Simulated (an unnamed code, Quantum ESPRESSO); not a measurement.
# Fe: work function by face, part 2 of 7

Which face of Fe holds its electrons most tightly, and does packing explain the order?

Quantum ESPRESSO 7.5; plane-wave DFT, PBE, GBRV ultrasoft pseudopotentials; geometry and cross-check by the unnamed code with PAW datasets.

So far. Step 2 (Geometry from the unnamed code of (110)): The relaxation lowers the energy by 3 meV an atom. Held were the atoms numbered 3, 4 and 5; the forces quoted are those on the free ones.

### Step 3. Self-consistent run of (110), PBE

Both faces of the slab are alike, so a plain periodic cell serves and symmetry is kept.

Level of this step: plane-wave DFT, PBE, GBRV ultrasoft pseudopotentials (Quantum ESPRESSO 7.5).

110.pbe.in reads:

```
&control
  prefix = '110.pbe'
  outdir = './out'
  pseudo_dir = './pseudo'
  calculation = 'scf'
  tprnfor = .true.
/
&system
  ibrav = 0
  nat = 7
  ntyp = 1
  ecutwfc = 40
  ecutrho = 200
  occupations = 'smearing'
  smearing = 'mv'
  degauss = 0.02
  nspin = 2
  starting_magnetization(1) = 0.42
/
&electrons
  conv_thr = 1e-07
  mixing_beta = 0.4
  electron_maxstep = 120
  mixing_mode = 'local-TF'
/
ATOMIC_SPECIES
  Fe  55.8450  fe_pbe_v1.5.uspp.F.UPF
CELL_PARAMETERS angstrom
  2.02939646200000 -1.43500000000000 0.00000000000000
  2.02939646200000 1.43500000000000 0.00000000000000
  0.00000000000000 0.00000000000000 28.17637877200000
ATOMIC_POSITIONS crystal
  Fe  0.000000000000 0.000000000000 0.287385427673
  Fe  0.500000000000 0.500000000000 0.357299332315
  Fe  0.000000000000 0.000000000000 0.427975256200
  Fe  0.500000000000 0.500000000000 0.500000000000
  Fe  0.000000000000 0.000000000000 0.572024743800
  Fe  0.500000000000 0.500000000000 0.642700601763
  Fe  0.000000000000 0.000000000000 0.712614468973
K_POINTS automatic
  12 12 1 0 0 0
```

Started as:

```
$ OMP_NUM_THREADS=1 mpirun -n 4 pw.x -nk 4 -in 110.pbe.in > 110.pbe.out
```

The program printed:

```text
Program PWSCF v.7.5 starts
[citation notice left out]

     Parallel version (MPI & OpenMP), running on       4 processor cores
     Number of MPI processes:                 4
     Threads/MPI process:                     1

     MPI processes distributed on     1 nodes
[...]
Current dimensions of program PWSCF are:
     Max number of different atomic species (ntypx) = 10
     Max number of k-points (npk) =  40000
     Max angular momentum in pseudopotentials (lmaxx) =  4
     Message from routine setup:
     using ibrav=0 with symmetry is DISCOURAGED, use correct ibrav instead

     K-points division:     npool     =       4
     Subspace diagonalization in iterative solution of the eigenvalue problem:
     a serial algorithm will be used

     G-vector sticks info
     --------------------
     sticks:   dense  smooth     PW     G-vecs:    dense   smooth      PW
     Sum         333     265     91                53007    37875    7627

     Using Slab Decomposition

     bravais-lattice index     =            0
     lattice parameter (alat)  =       4.6969  a.u.
     unit-cell volume          =    1107.4664 (a.u.)^3
     number of atoms/cell      =            7
     number of atomic types    =            1
     number of electrons       =       112.00
     number of Kohn-Sham states=           67
     kinetic-energy cutoff     =      40.0000  Ry
     charge density cutoff     =     200.0000  Ry
     scf convergence threshold =      1.0E-07
     mixing beta               =       0.4000
     number of iterations used =            8  local-TF  mixing
     Exchange-correlation=  SLA  PW   PBX  PBC
                           (   1   4   3   4   0   0   0)

     celldm(1)=   4.696901  celldm(2)=   0.000000  celldm(3)=   0.000000
     celldm(4)=   0.000000  celldm(5)=   0.000000  celldm(6)=   0.000000

     crystal axes: (cart. coord. in units of alat)
               a(1) = (   0.816497  -0.577350   0.000000 )
               a(2) = (   0.816497   0.577350   0.000000 )
               a(3) = (   0.000000   0.000000  11.336334 )

     reciprocal axes: (cart. coord. in units 2 pi/alat)
               b(1) = (  0.612372 -0.866025  0.000000 )
               b(2) = (  0.612372  0.866025 -0.000000 )
               b(3) = ( -0.000000  0.000000  0.088212 )

     PseudoPot. # 1 for Fe read from file:
     ./pseudo/fe_pbe_v1.5.uspp.F.UPF
     Pseudo is Ultrasoft + core correction, Zval = 16.0
     Generated by new atomic code, or converted to UPF format
     Using radial grid of  861 points,  6 beta functions with:
                l(1) =   0
                l(2) =   0
                l(3) =   1
                l(4) =   1
                l(5) =   2
                l(6) =   2
     Q(r) pseudized with  8 coefficients,  rinner =    1.000   1.000   1.000
                                                       1.000   1.000

     atomic species   valence    mass     pseudopotential
     Fe               16.00    55.84500     Fe( 1.00)

     Starting magnetic structure
     atomic species   magnetization
     Fe              0.420

      8 Sym. Ops., with inversion, found

   Cartesian axes

     site n.     atom                  positions (alat units)
         1        Fe     tau(   1) = (   0.0000000   0.0000000   3.2578973  )
         2        Fe     tau(   2) = (   0.8164966   0.0000000   4.0504647  )
         3        Fe     tau(   3) = (   0.0000000   0.0000000   4.8516706  )
         4        Fe     tau(   4) = (   0.8164966   0.0000000   5.6681672  )
         5        Fe     tau(   5) = (   0.0000000   0.0000000   6.4846638  )
         6        Fe     tau(   6) = (   0.8164966   0.0000000   7.2858689  )
         7        Fe     tau(   7) = (   0.0000000   0.0000000   8.0784359  )

     number of k points=    43  Marzari-Vanderbilt smearing, width (Ry)=  0.0200
                       cart. coord. in units 2pi/alat
        k(    1) = (   0.0000000   0.0000000   0.0000000), wk =   0.0069444
        k(    2) = (   0.0510310   0.0721688   0.0000000), wk =   0.0277778
        k(    3) = (   0.1020621   0.1443376   0.0000000), wk =   0.0277778
        k(    4) = (   0.1530931   0.2165064   0.0000000), wk =   0.0277778
        k(    5) = (   0.2041241   0.2886751   0.0000000), wk =   0.0277778
        k(    6) = (   0.2551552   0.3608439   0.0000000), wk =   0.0277778
        k(    7) = (  -0.3061862  -0.4330127   0.0000000), wk =   0.0138889
        k(    8) = (   0.1020621  -0.0000000   0.0000000), wk =   0.0138889
        k(    9) = (   0.1530931   0.0721688   0.0000000), wk =   0.0277778
        k(   10) = (   0.2041241   0.1443376   0.0000000), wk =   0.0277778
[...]
k(   43) = (  -0.6123724   0.0000000   0.0000000), wk =   0.0069444

     Dense  grid:    53007 G-vectors     FFT dimensions: (  24,  24, 240)

     Smooth grid:    37875 G-vectors     FFT dimensions: (  20,  20, 216)

     Check: negative core charge=   -0.000044
     Generating pointlists ...
     new r_m :   0.4045 (alat units)  1.8998 (a.u.) for type    1

     Initial potential from superposition of free atoms

     starting charge     105.0000, renormalised to     112.0000

     negative rho (up, down):  2.728E-04 1.114E-04
     Starting wfcs are   91 randomized atomic wfcs

     Self-consistent Calculation

     iteration #  1     ecut=    40.00 Ry     beta= 0.40
     Davidson diagonalization with overlap
     ethr =  1.00E-02,  avg # of iterations =  2.8

     negative rho (up, down):  1.714E-02 5.984E-03

     total energy              =   -1751.09047285 Ry
     estimated scf accuracy    <      18.25531249 Ry

     total magnetization       =    20.70 Bohr mag/cell
     absolute magnetization    =    21.33 Bohr mag/cell

     iteration #  2     ecut=    40.00 Ry     beta= 0.40
[...]
negative rho (up, down):  2.209E-02 1.509E-02

[...]
total energy              =   -1750.77902452 Ry
     estimated scf accuracy    <       4.54965124 Ry

     total magnetization       =    20.22 Bohr mag/cell
     absolute magnetization    =    20.83 Bohr mag/cell

     iteration #  3     ecut=    40.00 Ry     beta= 0.40
[...]
negative rho (up, down):  2.004E-02 1.411E-02

[...]
estimated scf accuracy    <       0.00000172 Ry

     total magnetization       =    16.78 Bohr mag/cell
     absolute magnetization    =    17.67 Bohr mag/cell

     iteration # 20     ecut=    40.00 Ry     beta= 0.40
[...]
negative rho (up, down):  5.176E-04 8.604E-04

[...]
total energy              =   -1752.29174426 Ry
     estimated scf accuracy    <       0.00000083 Ry

     total magnetization       =    16.78 Bohr mag/cell
     absolute magnetization    =    17.67 Bohr mag/cell

     iteration # 21     ecut=    40.00 Ry     beta= 0.40
[...]
negative rho (up, down):  5.254E-04 8.698E-04

[...]
total energy              =   -1752.29174427 Ry
     estimated scf accuracy    <       0.00000020 Ry

     total magnetization       =    16.79 Bohr mag/cell
     absolute magnetization    =    17.67 Bohr mag/cell

     iteration # 22     ecut=    40.00 Ry     beta= 0.40
[...]
negative rho (up, down):  5.286E-04 8.732E-04

[...]
total energy              =   -1752.29174430 Ry
     estimated scf accuracy    <       0.00000013 Ry

     total magnetization       =    16.78 Bohr mag/cell
     absolute magnetization    =    17.67 Bohr mag/cell

     iteration # 23     ecut=    40.00 Ry     beta= 0.40
[...]
negative rho (up, down):  5.332E-04 8.780E-04

     Magnetic moment per site  (integrated on atomic sphere of radius R)
     atom   1 (R=0.404)  charge= 14.2640  magn=  2.6556
     atom   2 (R=0.404)  charge= 14.3390  magn=  2.3796
     atom   3 (R=0.404)  charge= 14.3175  magn=  2.3115
     atom   4 (R=0.404)  charge= 14.3054  magn=  2.3107
     atom   5 (R=0.404)  charge= 14.3175  magn=  2.3115
     atom   6 (R=0.404)  charge= 14.3390  magn=  2.3796
     atom   7 (R=0.404)  charge= 14.2640  magn=  2.6556

[...]
End of self-consistent calculation

 ------ SPIN UP ------------

          k = 0.0000 0.0000 0.0000 (  4757 PWs)   bands (ev):

   -81.7551 -81.7548 -81.6096 -81.6061 -81.5822 -81.5585 -81.5413 -47.9557
   -47.9552 -47.7589 -47.6923 -47.6284 -47.6282 -47.5968 -47.5508 -47.5504
   -47.5372 -47.5232 -47.5022 -47.4896 -47.4774 -47.4771 -47.4528 -47.4432
   -47.4261 -47.4241 -47.4239 -47.4214  -1.6749  -1.2570  -0.4404   0.4936
     1.2488   1.5589   1.6770   3.1643   3.2153   3.4245   3.6292   3.8438
     3.9864   4.0194   4.0467   4.1728   4.1865   4.2038   4.2202   4.3729
     4.3780   4.8082   5.0920   5.1983   5.2389   5.2997   5.3045   5.3188
     5.3310   5.3312   5.4146   5.4431   5.4440   5.4539   5.4932   5.5468
     5.5634   5.6010   5.8504

          k = 0.0510 0.0722 0.0000 (  4751 PWs)   bands (ev):

   -81.7527 -81.7524 -81.6067 -81.6036 -81.5798 -81.5569 -81.5400 -47.9522
   -47.9518 -47.7549 -47.6971 -47.6407 -47.6324 -47.5991 -47.5607 -47.5600
   -47.5461 -47.5273 -47.5168 -47.4892 -47.4871 -47.4803 -47.4642 -47.4398
   -47.4396 -47.4322 -47.4316 -47.4254  -1.4674  -1.0554  -0.2483   0.6767
     1.4217   1.7116   1.8151   3.1887   3.2353   3.4390   3.6404   3.8508
     3.8778   3.9427   4.0376   4.1106   4.1266   4.1375   4.2633   4.2639
     4.5277   4.6798   4.9741   5.1061   5.1586   5.1887   5.2174   5.2282
     5.2735   5.3563   5.3825   5.4141   5.4310   5.4548   5.4970   5.5146
     5.6317   5.6464   6.0559

          k = 0.1021 0.1443 0.0000 (  4761 PWs)   bands (ev):

   -81.7461 -81.7458 -81.5987 -81.5964 -81.5733 -81.5524 -81.5368 -47.9432
   -47.9429 -47.7458 -47.7152 -47.6754 -47.6513 -47.6141 -47.5860 -47.5798
   -47.5715 -47.5537 -47.5408 -47.5215 -47.5021 -47.4852 -47.4816 -47.4680
   -47.4512 -47.4484 -47.4346 -47.4262  -0.8679  -0.4803   0.2852   1.1631
     1.8709   2.1169   2.1868   3.2269   3.2486   3.4264   3.6229   3.7126
     3.7535   3.8161   3.8843   3.8846   4.0132   4.0786   4.1105   4.2958
     4.4150   4.6716   4.7637   4.9531   5.0844   5.1420   5.1922   5.2300
     5.2370   5.3276   5.3324   5.4195   5.4259   5.4792   5.5599   5.6087
     5.7377   5.7706   5.9817

          k = 0.1531 0.2165 0.0000 (  4737 PWs)   bands (ev):

   -81.7371 -81.7368 -81.5877 -81.5865 -81.5638 -81.5463 -81.5331 -47.9324
   -47.9322 -47.7559 -47.7548 -47.7095 -47.6870 -47.6515 -47.6335 -47.6120
   -47.5982 -47.5817 -47.5755 -47.5598 -47.5174 -47.5033 -47.5026 -47.4769
   -47.4627 -47.4542 -47.4333 -47.4262   0.0427   0.3584   0.9903   1.6906
     2.2781   2.5498   2.6391   3.1924   3.2289   3.3359   3.4684   3.5728
     3.6831   3.7934   3.8492   3.8610   3.8898   3.9540   3.9734   4.0650
     4.0861   5.0434   5.0648   5.1490   5.1587   5.2426   5.2497   5.2864
     5.3370   5.3563   5.3798   5.4911   5.5038   5.5431   5.6467   5.6637
     5.7859   5.8281   6.1115

          k = 0.2041 0.2887 0.0000 (  4746 PWs)   bands (ev):

   -81.7280 -81.7277 -81.5768 -81.5763 -81.5531 -81.5405 -81.5305 -47.9249
   -47.9246 -47.8078 -47.8069 -47.7277 -47.7250 -47.7011 -47.6845 -47.6569
   -47.6331 -47.5995 -47.5900 -47.5656 -47.5318 -47.5213 -47.5168 -47.4810
   -47.4709 -47.4523 -47.4308 -47.4272   1.0756   1.2016   1.5225   1.8866
     2.2650   2.5726   2.8030   3.2291   3.2774   3.3180   3.3278   3.4049
     3.4889   3.5632   3.6596   3.8604   3.9125   4.2541   4.3510   4.6573
     4.6585   5.1318   5.1759   5.3176   5.3763   5.3972   5.4071   5.4401
     5.4813   5.5372   5.6039   5.6575   5.6680   5.7842   5.8323   5.8519
     5.8652   6.0191   6.4971

          k = 0.2552 0.3608 0.0000 (  4729 PWs)   bands (ev):

   -81.7214 -81.7211 -81.5689 -81.5686 -81.5429 -81.5365 -81.5309 -47.9231
   -47.9229 -47.8507 -47.8504 -47.7590 -47.7536 -47.7374 -47.7228 -47.7056
   -47.6222 -47.6091 -47.5891 -47.5628 -47.5417 -47.5354 -47.5345 -47.4827
   -47.4754 -47.4483 -47.4297 -47.4282   1.6927   1.7064   1.8564   1.8653
     2.1606   2.4188   2.6728   3.2026   3.2111   3.2287   3.2466   3.3114
     3.3400   3.3621   3.7640   4.0214   4.1650   4.6337   4.8697   5.1939
     5.2271   5.2803   5.3180   5.3897   5.4457   5.4585   5.4698   5.4897
     5.6850   5.6960   5.7517   5.9199   5.9202   6.0798   6.1618   6.4158
     6.6299   6.9509   7.0003

[...]
the Fermi energy is     6.4982 ev

!    total energy              =   -1752.29174436 Ry
     estimated scf accuracy    <       0.00000002 Ry
     smearing contrib. (-TS)   =       0.00779278 Ry
     internal energy E=F+TS    =   -1752.29953713 Ry

     The total energy is F=E-TS. E is the sum of the following terms:
     one-electron contribution =  -18039.16625587 Ry
     hartree contribution      =    9039.06311011 Ry
     xc contribution           =    -204.45363186 Ry
     ewald contribution        =    7452.25724048 Ry

     total magnetization       =    16.79 Bohr mag/cell
     absolute magnetization    =    17.67 Bohr mag/cell

     convergence has been achieved in  23 iterations

     negative rho (up, down):  5.332E-04 8.780E-04

     Forces acting on atoms (cartesian axes, Ry/au):

     atom    1 type  1   force =     0.00000000    0.00000000    0.00005824
     atom    2 type  1   force =     0.00000000    0.00000000    0.00083731
     atom    3 type  1   force =     0.00000000    0.00000000    0.01147903
     atom    4 type  1   force =     0.00000000    0.00000000    0.00000000
     atom    5 type  1   force =     0.00000000    0.00000000   -0.01147903
     atom    6 type  1   force =     0.00000000    0.00000000   -0.00083731
     atom    7 type  1   force =     0.00000000    0.00000000   -0.00005824

     Total force =     0.016277     Total SCF correction =     0.000853

[...]
=------------------------------------------------------------------------------=
   JOB DONE.
=------------------------------------------------------------------------------=
```

Numbers from this step:

```
free energy            : -23841.1437 eV
Fermi energy           : 6.498 eV
magnetization          : 16.79 μB
absolute magnetization : 17.67 μB
site moments           : 2.656, 2.380, 2.312, 2.311, 2.312, 2.380, 2.656 μB
```

### Step 4. Potential by pp.x of (110)

The vacuum level is read from the electrostatic potential (plot_num = 11), averaged over planes.

110.pbe.pot.in reads:

```
&inputpp
  prefix = '110.pbe'
  outdir = './out'
  filplot = '110.pbe.pot.dat'
  plot_num = 11
/
```

Started as:

```
$ OMP_NUM_THREADS=1 mpirun -n 4 pp.x -in 110.pbe.pot.in > 110.pbe.pot.out
```

The program printed:

```text
[banner, memory and clock lines left out]
Program POST-PROC v.7.5 starts

          URL

     ./out/110.pbe.save/

     IMPORTANT: XC functional enforced from input :
     Exchange-correlation= PBE
                           (   1   4   3   4   0   0   0)
     Any further DFT definition will be discarded
     Please, verify this is what you really want

     Check: negative core charge=   -0.000044

     negative rho (up, down):  5.332E-04 8.780E-04

     Calling punch_plot, plot_num =  11
     Writing data to file  110.pbe.pot.dat
     Message from routine chdens:
     namelist plot not found or invalid, exiting
```

This step gave:

* work function of the upper face: 4.744 eV
* slope of the potential above: 3.21e-4 eV/Å
* upper vacuum line continued to the top atoms, over the Fermi level: 4.742 eV
* work function of the lower face: 4.744 eV
* slope of the potential below: -3.53e-4 eV/Å
* lower vacuum line continued to the bottom atoms, over the Fermi level: 4.742 eV

The potential energy, planar mean oscillates, so the rows of the table below give means over windows of 2 Å about each position, cut where the curve ends. Its maxima inside the range that stand out by 2 % of the span (Å: eV): 9.0: -1.41, 11.0: -1.10, 13.0: -0.749, 15.1: -0.750, 17.1: -1.10, 19.1: -1.41. Its minima: 8.1: -24.6, 10.1: -24.4, 12.1: -24.3, 14.1: -24.4, 16.1: -24.3, 18.1: -24.4, 20.1: -24.6.

Electrostatic potential energy of an electron; zero at the Fermi level. Table of potential energy, planar mean by z; means over each step:

| z (Å) | potential energy, planar mean (eV) |
| --- | --- |
| 1.00 | 4.74 |
| 3.00 | 4.74 |
| 5.00 | 4.68 |
| 7.00 | -2.59 |
| 9.00 | -11.7 |
| 11.00 | -11.4 |
| 13.00 | -10.8 |
| 15.00 | -10.8 |
| 17.00 | -11.4 |
| 19.00 | -11.7 |
| 21.00 | -5.09 |
| 23.00 | 4.65 |
| 25.00 | 4.74 |
| 27.00 | 4.74 |

(Part 2 of 7 ends here.)

[Logs are printed without paths, hosts, clocks, repeated set-up lines and the standing remarks that a program may print on its own settings, such as how far it seeks lower states.]

[Hosts, paths, dates, database ids (printed as entryN), source tags and the programs' standing remarks are cut or masked in the printed files.]

[Maps of the electrostatic potential energy from the unnamed code leave out the sawtooth potential of an applied field or a dipole correction, so their vacuum need not be flat; planar profiles and work functions include it.]
